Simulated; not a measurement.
# 1T-SbSI monolayer in a perpendicular field, part 2 of 4

What dipole does a perpendicular field induce in the 1T-SbSI monolayer, and does the gap follow? A positive field points along +c.

Plane-wave DFT, PBE-D3(BJ), built-in PAW (the session's first sound run).

So far. Step 2 (Relaxing the slab): The lattice constant a goes from 4.137 to 4.025 Å.

## 3. Single point, field 0

A sawtooth potential applies the field, turning back in the middle of the vacuum. With the dipole correction the typed value is the field outside the slab. The induced dipole is small, so the SCF threshold is tight.

The cell differs from the one that the last finished run ended in (c 29.544 → 21.479 Å).

input.yaml reads:

```yaml
crystal:
  lattice:
    - [4.0249095165, 0.0, 0.0]
    - [-2.0124547582, 3.4856738892, 0.0]
    - [0.0, 0.0, 21.4793877048]
  atoms:
    - { symbol: I, position: [0.6666666667, 0.3333333333, 0.4190063573] }
    - { symbol: Sb, position: [0.0, 0.0, 0.5189887392] }
    - { symbol: S, position: [0.3333333333, 0.6666666667, 0.5809936427] }
kpoints:
  mp_grid: { grid: [12, 12, 1] }
  band_path:
    path: [[0, 0, 0], [0.5, 0, 0], [0.33333333, 0.33333333, 0], [0, 0, 0]]
    npoints: 16
hamiltonian:
  xc: pbe
  dispersion: d3bj
scf:
  occupations: { method: fermi_dirac, width: 0.02585 }
  convergence: { dr2_threshold: 1.0e-10 }
efield:
  axis: 3
  dipole_correction: true
  ramp_position: 0.97
  ramp_width: 0.06
  amplitude: 0
output:
  dos: { projected: true, e_range: [-6, 5] }
  bader: true
  write_potential: true
  write_density: true
  volumetric_format: npy
  elf: true
```

Run with:

```bash
dft run input.yaml --threads 4 --pin off --max-ram 6144MiB --backend cpu --events-out ev --progress --plain --runs-dir out
```

Numbers of over 12 decimals in the logs are rounded to 6 here.

The program printed:

```text
[...]
Crystal: 3 atoms, lattice volume = 301.346 Å³
Basis set: ecut = 420 eV, 5927 PW (Γ)
Bands: 23, of which v1, the nominal top of the filled ones, is band 19 counted from 1 (18 counted from 0)
Symmetry: 6 space group operations
[...]
k-points: 19 of 144 (time reversal used)
[...]
SCF iter   1: F=—  HF=-14901.021260 eV  |F-HF|=—  |Δ(HF+E_count)|=         —  Δρ=1.25e-3  dr2=2.04e-2  ethr=1.77e-3  p=-0.028 e·Å  D=-1.65e-2 V/Å  ΔV_dip=0.35 eV  dr2_dipole=5.65e-4  V_vac-E_F(+/−)=4.97/4.61 eV  ⟨swp⟩=11.1  Hψ=2771  notcnv=0
efield: sawtooth ramp at fractional position 0.9700 (set: `efield.ramp_position`, or a place that a band, a saddle search or an elastic batch's reference lends), width 0.0600; the density the first Hamiltonian is built on has a dipole p = -0.028 e·Å; the dipole correction subtracts the counter field D = -1.65e-2 V/Å, which shifts the + side's vacuum level by +0.35 eV against the − side's; the planar-averaged density in the ramp window peaks in size at 2.7e-6 e/Å³
[...]
SCF iter   2: F=—  HF=-14901.021802 eV  |F-HF|=—  |Δ(HF+E_count)|=   5.43e-4  Δρ=8.81e-4  dr2=1.54e-2  ethr=5.38e-5  p=-0.019 e·Å  D=-1.16e-2 V/Å  ΔV_dip=0.25 eV  dr2_dipole=3.82e-3  V_vac-E_F(+/−)=5.07/4.82 eV  ⟨swp⟩=4.4  Hψ=1234  notcnv=0
[...]
SCF iter  10: F=-14901.020543 eV  HF=-14901.020543 eV  |F-HF|=4.18e-11  |Δ(HF+E_count)|=  3.31e-10  Δρ=8.88e-8  dr2=3.01e-11  ethr=1.00e-12  p=-0.033 e·Å  D=-1.97e-2 V/Å  ΔV_dip=0.42 eV  dr2_dipole=3.30e-14  V_vac-E_F(+/−)=5.20/4.78 eV  ⟨swp⟩=5.1  Hψ=1478  notcnv=0
SCF 1 converged in 10 iterations: F = -14901.020543 eV  dr2 = 3.01e-11
[...]
NSCF: frozen V_eff on 49 k-points
efield: sawtooth ramp at fractional position 0.9700 (kept from the solve that this one continues, or follows in the run), width 0.0600; the density the first Hamiltonian is built on has a dipole p = -0.033 e·Å; the dipole correction subtracts the counter field D = -1.97e-2 V/Å, which shifts the + side's vacuum level by +0.42 eV against the − side's; the planar-averaged density in the ramp window peaks in size at 2.9e-6 e/Å³
WARN: The output density's exchange-correlation potential varies sharply where the density is thin. Do not read a vacuum level from v_tot or v_xc, or from such a field of the output density. On a cell that repeats whose density bears no net charge and no dipole along the vacuum's axis use v_es (v_loc + v_h of the components); under efield.dipole_correction with no amplitude use v_es + v_field, which holds any externa [...]
SCF converged after 10 iterations
Free energy (F): -14901.020543 eV
[...]
Internal energy: -14901.020543 eV  (E = F + TS)
E sigma→0 (E₀):  -14901.020543 eV
Fermi energy:    -1.198820 eV
Dipole field:    D = -0.019699 V/Å  (p = -0.032805 e·Å, saw-weighted, corrected)
Work function:   Φ+ = 5.1995 eV   Φ− = 4.7764 eV
Levels:          The Fermi level and band energies are counted from a zero that moves with the ramp; work functions are not
[...]
--- Band table (eV; the first three rows and the last of 19) ---
  k-point 0: bands = [... 15 lower, -3.9982, -2.7075, -2.5822, -2.5822, -0.4136, 0.2899, 0.2899, 3.0912]
  k-point 1: bands = [... 15 lower, -3.9205, -2.9891, -2.6110, -2.3608, -0.2455, 0.3411, 0.4085, 3.1968]
  k-point 2: bands = [... 15 lower, -3.9747, -3.5966, -2.7033, -2.0837, -0.2124, 0.6974, 0.7931, 3.4169]
  k-point 18: bands = [... 15 lower, -5.5843, -3.7530, -3.7297, -2.4754, 1.1304, 1.2178, 1.6490, 5.0805]
--- Bader charges: 3 sites ---
  site symbol  charge [e]  shift [e]
     0      I     -0.3590     0.0000
     1     Sb      1.1158     0.0005
     2      S     -0.7568     0.0005
  estimated error of the sums over rays = 3.3e-4 e
```

Wall time 11 s (4 threads of Arm Neoverse V2, shared host); peak memory 0.61 GiB; 43 s of CPU time.

This step gave:

```yaml
gap_on_the_k_mesh: 1.647 eV
dipole_along_the_normal: -0.03280 e·Å
gap_along_the_path: 1.601 eV
smallest_direct_gap_along_the_path: 1.872 eV
step_between_the_vacuum_levels: 0.4231 eV
ionisation_energy_upper_face: 6.015 eV
electron_affinity_upper_face: 4.414 eV
ionisation_energy_lower_face: 5.592 eV
gap_the_smaller_of_path_and_mesh: 1.601 eV
```

Running mean over a fixed 2.5 Å (it still follows the layers) of the planar mean; the ramp of the sawtooth is left out. The electron's electrostatic potential energy less the Fermi level by z:

```
z (Å)  electron's electrostatic potential energy less the Fermi level (eV)
  3.0                                                                 4.78
  3.5                                                                 4.78
  4.0                                                                 4.78
  4.5                                                                 4.78
  5.0                                                                 4.77
  5.5                                                                 4.77
  6.0                                                                 4.73
  6.5                                                                 4.59
  7.0                                                                 3.96
  7.5                                                                 2.71
  8.0                                                                 1.45
  8.5                                                               0.0792
  9.0                                                               -0.952
  9.5                                                                -2.02
 10.0                                                                -2.95
 10.5                                                                -3.88
 11.0                                                                -4.63
 11.5                                                                -5.30
 12.0                                                                -4.76
 12.5                                                                -2.84
 13.0                                                               -0.626
 13.5                                                                 1.60
 14.0                                                                 3.55
 14.5                                                                 4.77
 15.0                                                                 5.11
 15.5                                                                 5.18
 16.0                                                                 5.20
 16.5                                                                 5.20
 17.0                                                                 5.20
 17.5                                                                 5.20
 18.0                                                                 5.20
```

The density of states has structure finer than the step of the table below, so its rows give means over 0.25 eV, whole bins alone (the curve runs from -6 to 2.77 eV). Peaks (eV: height): -5.260: 9.01, -3.740: 6.25, -2.720: 6.57, -2.470: 9.86, -0.870: 6.85, 2.380: 7.83, 2.710: 16.9.

Density of states against energy, zero at the Fermi level of the run, which the smearing sets inside the gap; means over each step:

energy (eV), density of states (states/eV a cell) and a bar:
```
    -5.75        0.0 
    -5.50        0.0 
    -5.25        3.5 ##################
    -5.00        1.6 ########
    -4.75        2.4 ############
    -4.50        2.2 ###########
    -4.25        2.0 ##########
    -4.00        2.4 ############
    -3.75        3.9 ####################
    -3.50        2.2 ###########
    -3.25        1.5 ########
    -3.00        1.2 ######
    -2.75        3.6 ###################
    -2.50        5.8 ##############################
    -2.25        2.5 #############
    -2.00        2.6 ##############
    -1.75        2.2 ############
    -1.50        2.5 #############
    -1.25        2.9 ###############
    -1.00        2.7 ##############
    -0.75        0.5 ###
    -0.50        0.0 
    -0.25        0.0 
     0.00        0.0 
     0.25        0.0 
     0.50        0.0 
     0.75        0.0 
     1.00        1.1 ######
     1.25        2.3 ############
     1.50        2.3 ############
     1.75        2.1 ###########
     2.00        2.5 #############
     2.25        4.1 #####################
     2.50        5.1 ##########################
```

Projected DOS per atom over height of the atomic layer and energy from the Fermi level. Layers: I Sb S from below.

Ten even steps from '0' (0.00 states/eV) to '9' (3.08 states/eV), each cell a mean:
```
184
173
041
141
020
000
000
000
000
213
413
501
502
906
101
212
334
122
232
121
111
000
```
Columns: height of the atomic layer (Å) from 9 to 12.5 (not evenly spaced); rows upwards: energy from the Fermi level (eV) from -5.96 to 2.77.

Electronic bands along the path, in eV, zero at the Fermi level of the run, which the smearing sets inside the gap:

```
  point  band 16  band 17  band 18  band 19  band 20  band 21  band 22  band 23
      Γ    -2.80    -1.51    -1.38    -1.38     0.79     1.49     1.49     4.29
halfway    -3.29    -2.47    -1.64    -1.09     1.13     2.21     2.44     4.65
      M    -3.84    -2.57    -1.91    -1.81     1.22     2.59     2.69     4.12
halfway    -3.81    -2.51    -2.49    -1.33     1.91     2.37     2.71     4.93
      K    -4.39    -2.55    -2.53    -1.28     2.33     2.42     2.85     6.28
halfway    -3.03    -2.62    -2.03    -0.88     1.51     2.14     2.43     5.01
      Γ    -2.80    -1.51    -1.38    -1.38     0.79     1.49     1.49     4.29
```

The electronic bands as a text plot (rows in eV, shown from -5.4 to 4.1 only):

```
    3.9 |                    +
    3.5 |
    3.1 |
    2.7 |           +++++++++++++++++++++++++++++
    2.3 |        ++++++++      ++++++++++++++++++++++++++
    1.9 |      ++++               +++        ++++++ ++++++++
    1.5 |++++++                +++                 ++++   +++++++
    1.2 |   +++++++++++++++++++                        ++++++
    0.8 |+++                                                 ++++
    0.4 |
    0.0 |
   -0.4 |
   -0.8 |    ******                              ***********
   -1.2 |****      ***            ***************           *****
   -1.6 |*************************                     **********
   -2.0 |   ***         *********                ******   ***
   -2.4 |      **********************************     ****
   -2.8 |********                    **   ***********************
   -3.2 | ** *******                             *****    ******
   -3.6 |   ***    *****       ****            **      ***  *
   -4.0 |      *        ********   ****     ***       *  ***
   -4.4 |       ***             ***    *****       ******
   -4.8 |          ***             *****  **********
   -5.2 |             **************************
         Γ                   M           K                      Γ
```

Electrostatic potential energy in the ca plane at fractional y = 0.000, with atoms of Sb within 0.2 Å of it. With pseudopotentials it is smooth inside the atoms' cores, unlike the true potential.

Ten even steps from '0' (-27 eV) to '9' (4 eV), each cell a mean:
```
99999999999999998510000479999999999999999999
99999999999999998730002689999999999999999999
99999999999999988864346789999999999999999999
99999999999998888887778889999999999999999999
99999999999987778898888888999999999999999999
99999999999987678899988888999999999999999999
99999999999988778888888889999999999999999999
99999999999998888876567889999999999999999999
99999999999999998752014789999999999999999999
99999999999999998610000589999999999999999999
99999999999999998500000378999999999999999999
```
Columns run along c (16.0 Å, from fractional 0.18 to 0.92 of the cell; values clipped at the 3rd and 97th percentile), rows up along a (4.0 Å). Atoms in or near the plane, at fractional coordinates: Sb at (0.52, 0.00).

ELF in the ca plane at fractional y = 0.000, with atoms of Sb within 0.2 Å of it. It is the smooth field of the valence electrons, not physical close to the nuclei.

Ten even steps from '0' (0.00) to '9' (0.76), each cell a mean:
```
00000000000000002541003431000000000000000000
00000000000012222454234421000000000000000000
00000000001356654345444443210000000000000000
00000000013689997433345677642000000000000000
00000000125899998621136899863100000000000000
00000000125899999621136899864100000000000000
00000000024799998522235788753100000000000000
00000000012578875344444555421000000000000000
00000000000234433454444432100000000000000000
00000000000001112552014421000000000000000000
00000000000000002540003431000000000000000000
```
Columns run along c (16.0 Å, from fractional 0.18 to 0.92 of the cell), rows up along a (4.0 Å). Atoms in or near the plane, at fractional coordinates: Sb at (0.52, 0.00).

Valence density in the ca plane at fractional y = 0.000, with atoms of Sb within 0.2 Å of it. It is the smooth field of the valence electrons, not physical close to the nuclei.

Ten steps, logarithmic in the rise over the least value, from '0' (0 e/Å³) to '9' (19 e/Å³), each cell a mean:
```
00000000000000001247985210000000000000000000
00000000000000001124553110000000000000000000
00000000000000111112222110000000000000000000
00000000000011111111111111000000000000000000
00000000000012221100011111000000000000000000
00000000000012221100011111100000000000000000
00000000000011221110111111000000000000000000
00000000000001111111221110000000000000000000
00000000000000001123432110000000000000000000
00000000000000001136774210000000000000000000
00000000000000001248995210000000000000000000
```
Columns run along c (16.0 Å, from fractional 0.18 to 0.92 of the cell), rows up along a (4.0 Å). Atoms in or near the plane, at fractional coordinates: Sb at (0.52, 0.00).

The gap is 1.60 eV, with the valence edge 6.02 eV and the conduction edge 4.41 eV under the upper vacuum level. Spin-orbit coupling, left out in this run, matters for the bands of elements this heavy.

## 4. Atoms held, field 0.1 V/Å

input.yaml, as its differences from that of step 3:

```diff
@@ -25,6 +25,4 @@
   ramp_width: 0.06
-  amplitude: 0
+  amplitude: 0.1
 output:
-  dos: { projected: true, e_range: [-6, 5] }
-  bader: true
   write_potential: true
@@ -32,2 +30 @@
   volumetric_format: npy
-  elf: true
```

The program printed:

```text
[...]
Crystal: 3 atoms, lattice volume = 301.346 Å³
Basis set: ecut = 420 eV, 5927 PW (Γ)
Bands: 23, of which v1, the nominal top of the filled ones, is band 19 counted from 1 (18 counted from 0)
Symmetry: 6 space group operations
[...]
k-points: 19 of 144 (time reversal used)
[...]
--- Band table (eV; the first three rows and the last of 19) ---
  k-point 0: bands = [... 15 lower, -4.0021, -2.7045, -2.5992, -2.5992, -0.4285, 0.2821, 0.2821, 2.8506]
  k-point 1: bands = [... 15 lower, -3.9294, -3.0042, -2.6278, -2.3631, -0.2572, 0.3304, 0.4007, 2.9489]
  k-point 2: bands = [... 15 lower, -3.9883, -3.6079, -2.7196, -2.0897, -0.2210, 0.6896, 0.7809, 3.1858]
  k-point 18: bands = [... 15 lower, -5.5935, -3.7603, -3.7478, -2.4870, 1.1222, 1.2093, 1.6404, 5.0872]
[key lines of the parts left out:]
SCF converged after 12 iterations
Free energy (F): -14901.019400 eV
Fermi energy:    -1.209893 eV
Dipole field:    D = 0.005973 V/Å  (p = 0.009947 e·Å, saw-weighted, corrected)
```

Wall time 8.2 s (4 threads); peak memory 0.57 GiB.

The dipole is 0.00995 e·Å, 0.0428 e·Å from its value without field, and the gap 1.593 eV.

## 5. Atoms held, field -0.1 V/Å

input.yaml, as its differences from that of step 4:

```diff
@@ -25,3 +25,3 @@
   ramp_width: 0.06
-  amplitude: 0.1
+  amplitude: -0.1
 output:
```

The program printed:

```text
[...]
Crystal: 3 atoms, lattice volume = 301.346 Å³
Basis set: ecut = 420 eV, 5927 PW (Γ)
Bands: 23, of which v1, the nominal top of the filled ones, is band 19 counted from 1 (18 counted from 0)
Symmetry: 6 space group operations
[...]
k-points: 19 of 144 (time reversal used)
[...]
--- Band table (eV; the first three rows and the last of 19) ---
  k-point 0: bands = [... 15 lower, -3.9951, -2.7114, -2.5661, -2.5661, -0.3998, 0.2969, 0.2969, 3.2227]
  k-point 1: bands = [... 15 lower, -3.9125, -2.9749, -2.5952, -2.3592, -0.2348, 0.3507, 0.4154, 3.3453]
  k-point 2: bands = [... 15 lower, -3.9623, -3.5860, -2.6879, -2.0785, -0.2048, 0.7042, 0.8039, 3.5175]
  k-point 18: bands = [... 15 lower, -5.5760, -3.7465, -3.7125, -2.4647, 1.1376, 1.2253, 1.6567, 5.0714]
[key lines of the parts left out:]
SCF converged after 12 iterations
Free energy (F): -14901.025961 eV
Fermi energy:    -1.188687 eV
Dipole field:    D = -0.045369 V/Å  (p = -0.075554 e·Å, saw-weighted, corrected)
```

Run time: 7.7 s. Hardware: 4 threads; peak memory 0.57 GiB.

The dipole is -0.0756 e·Å, -0.0427 e·Å from its value without field, and the gap 1.608 eV.

## 6. Atoms held, field 0.2 V/Å

input.yaml, as its differences from that of step 5:

```diff
@@ -25,3 +25,3 @@
   ramp_width: 0.06
-  amplitude: -0.1
+  amplitude: 0.2
 output:
```

The program printed:

```text
[...]
Crystal: 3 atoms, lattice volume = 301.346 Å³
Basis set: ecut = 420 eV, 5927 PW (Γ)
Bands: 23, of which v1, the nominal top of the filled ones, is band 19 counted from 1 (18 counted from 0)
Symmetry: 6 space group operations
[...]
k-points: 19 of 144 (time reversal used)
[...]
--- Band table (eV; the first three rows and the last of 19) ---
  k-point 0: bands = [... 15 lower, -4.0069, -2.7023, -2.6171, -2.6171, -0.4446, 0.2735, 0.2735, 2.5599]
  k-point 1: bands = [... 15 lower, -3.9392, -3.0203, -2.6455, -2.3663, -0.2699, 0.3185, 0.3921, 2.6546]
  k-point 2: bands = [... 15 lower, -4.0031, -3.6199, -2.7368, -2.0965, -0.2307, 0.6811, 0.7674, 2.9012]
  k-point 18: bands = [... 15 lower, -5.6037, -3.7683, -3.7668, -2.4994, 1.1131, 1.1998, 1.6310, 5.0917]
[key lines of the parts left out:]
SCF converged after 13 iterations
Free energy (F): -14901.022532 eV
Fermi energy:    -1.221922 eV
Dipole field:    D = 0.031654 V/Å  (p = 0.052714 e·Å, saw-weighted, corrected)
```

Elapsed: 8.1 s, on 4 threads; peak memory 0.57 GiB.

The dipole is 0.0527 e·Å, 0.0855 e·Å from its value without field, and the gap 1.585 eV.

## 7. Atoms held, field -0.2 V/Å

input.yaml, as its differences from that of step 6:

```diff
@@ -25,3 +25,3 @@
   ramp_width: 0.06
-  amplitude: 0.2
+  amplitude: -0.2
 output:
```

The program printed:

```text
[...]
Crystal: 3 atoms, lattice volume = 301.346 Å³
Basis set: ecut = 420 eV, 5927 PW (Γ)
Bands: 23, of which v1, the nominal top of the filled ones, is band 19 counted from 1 (18 counted from 0)
Symmetry: 6 space group operations
[...]
k-points: 19 of 144 (time reversal used)
[...]
--- Band table (eV; the first three rows and the last of 19) ---
  k-point 0: bands = [... 15 lower, -3.9930, -2.7161, -2.5509, -2.5509, -0.3870, 0.3030, 0.3030, 2.9823]
  k-point 1: bands = [... 15 lower, -3.9054, -2.9616, -2.5803, -2.3585, -0.2252, 0.3593, 0.4215, 3.0732]
  k-point 2: bands = [... 15 lower, -3.9511, -3.5761, -2.6734, -2.0741, -0.1982, 0.7102, 0.8135, 3.2950]
  k-point 18: bands = [... 15 lower, -5.5688, -3.7408, -3.6961, -2.4549, 1.1438, 1.2318, 1.6635, 5.0599]
[key lines of the parts left out:]
SCF converged after 12 iterations
Free energy (F): -14901.035654 eV
Fermi energy:    -1.179474 eV
Dipole field:    D = -0.071044 V/Å  (p = -0.118313 e·Å, saw-weighted, corrected)
```

Run time: 7.8 s. Hardware: 4 threads; peak memory 0.57 GiB.

The dipole is -0.118 e·Å, -0.0855 e·Å from its value without field, and the gap 1.615 eV.

(Continued in part 3 of 4.)

[Logs are printed without paths, hosts, clocks, repeated set-up lines and the standing remarks that a program may print on its own settings, such as how far it seeks lower states.]

[Hosts, paths, dates, database ids (printed as entryN), source tags and the programs' standing remarks are cut or masked in the printed files.]

[Maps of the electrostatic potential energy from the program leave out the sawtooth potential of an applied field or a dipole correction, so their vacuum need not be flat; planar profiles and work functions include it.]

[The density of states shown here was stored with 400 of the rows of the run's finer table, so its peaks can read low, often by over a quarter, or be missed, and its means over a window can be off by a tenth or more.]
